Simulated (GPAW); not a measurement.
Computed results, one entry a study.

```
The basis that the transmission of H2 in line between two C chains needs
1.0
     9.00000    0.00000    0.00000
     0.00000    9.00000    0.00000
     0.00000    0.00000   16.66700
C H
12 2
Direct
  0.50000 0.50000 0.03840
  0.50000 0.50000 0.11520
  0.50000 0.50000 0.19200
  0.50000 0.50000 0.26879
  0.50000 0.50000 0.34559
  0.50000 0.50000 0.42239
  0.50000 0.50000 0.57761
  0.50000 0.50000 0.65441
  0.50000 0.50000 0.73121
  0.50000 0.50000 0.80800
  0.50000 0.50000 0.88480
  0.50000 0.50000 0.96160
  0.50000 0.50000 0.47450
  0.50000 0.50000 0.52550
# method: GPAW LCAO, PAW setups; Landauer transmission from Green's functions with principal layers (ASE), zero bias (and 1 further level or step)
# program: GPAW 26.7.0
# settings of one run: DZP basis, PBE, grid spacing 0.2 Å, smearing width 0.1 eV, energies (-2, 2, 0.05) eV, broadening 0.0001 eV, 1×1×5 SCF mesh, 22 k-points along the leads, period 5.12 Å, temperature 500 K, bias (0.1, 0.2, 0.5, 1, 1.5, 2) V
# cost: 6 runs, 66 s in all on 1 thread of Arm Neoverse V2, shared host (the runs of this entry)
# notes: The geometry was built from estimated bond lengths and not relaxed, so the numbers describe this model structure. The currents use the zero-bias T(E) throughout, which holds only while the bias is small against the distance to the nearest feature.
# conductance: 0.284 G₀
# transmission at the Fermi level, mean of the spins: 0.284
# thermopower: -2.12 μV/K
```

```
Ballistic transport through a Cu chain with one O atom in line, cheap and dear
1.0
     9.00000    0.00000    0.00000
     0.00000    9.00000    0.00000
     0.00000    0.00000   23.94280
Cu O
10 1
Direct
  0.50000 0.50000 0.04803
  0.50000 0.50000 0.14409
  0.50000 0.50000 0.24016
  0.50000 0.50000 0.33622
  0.50000 0.50000 0.43228
  0.50000 0.50000 0.56772
  0.50000 0.50000 0.66378
  0.50000 0.50000 0.75984
  0.50000 0.50000 0.85591
  0.50000 0.50000 0.95197
  0.50000 0.50000 0.50000
# method: GPAW LCAO, PAW setups; Landauer transmission from Green's functions with principal layers (ASE), zero bias (and 1 further level or step)
# program: GPAW 26.7.0
# settings of one run: DZP basis, PBE, grid spacing 0.18 Å, smearing width 0.1 eV, energies (-2, 2, 0.05) eV, broadening 0.0001 eV, 1×1×3 SCF mesh, 16 k-points along the leads, period 6.9 Å, temperature 500 K, bias (0.1, 0.2, 0.5, 1, 1.5, 2) V
# cost: 6 runs, 3.5 min in all on 1 thread of Arm Neoverse V2, shared host (the runs of this entry)
# notes: This run has no spin polarisation, although Cu can carry a moment. The geometry was built from estimated bond lengths and not relaxed, so the numbers describe this model structure. The currents use the zero-bias T(E) throughout, which holds only while the bias is small against the distance to the nearest feature. Within about eight thermal energies of the Fermi level ln T(E) bends sharply from one computed energy to the next, or the lead’s channel count changes, so the thermal averages, above all the thermopower, rest on an interpolation that may be rough.
# conductance: 0.460 G₀
# transmission at the Fermi level, mean of the spins: 0.444
```

[Logs are printed without paths, hosts, clocks, repeated set-up lines and the standing remarks that a program may print on its own settings, such as how far it seeks lower states.]

[Hosts, paths, dates, database ids (printed as entryN), source tags and the programs' standing remarks are cut or masked in the printed files.]
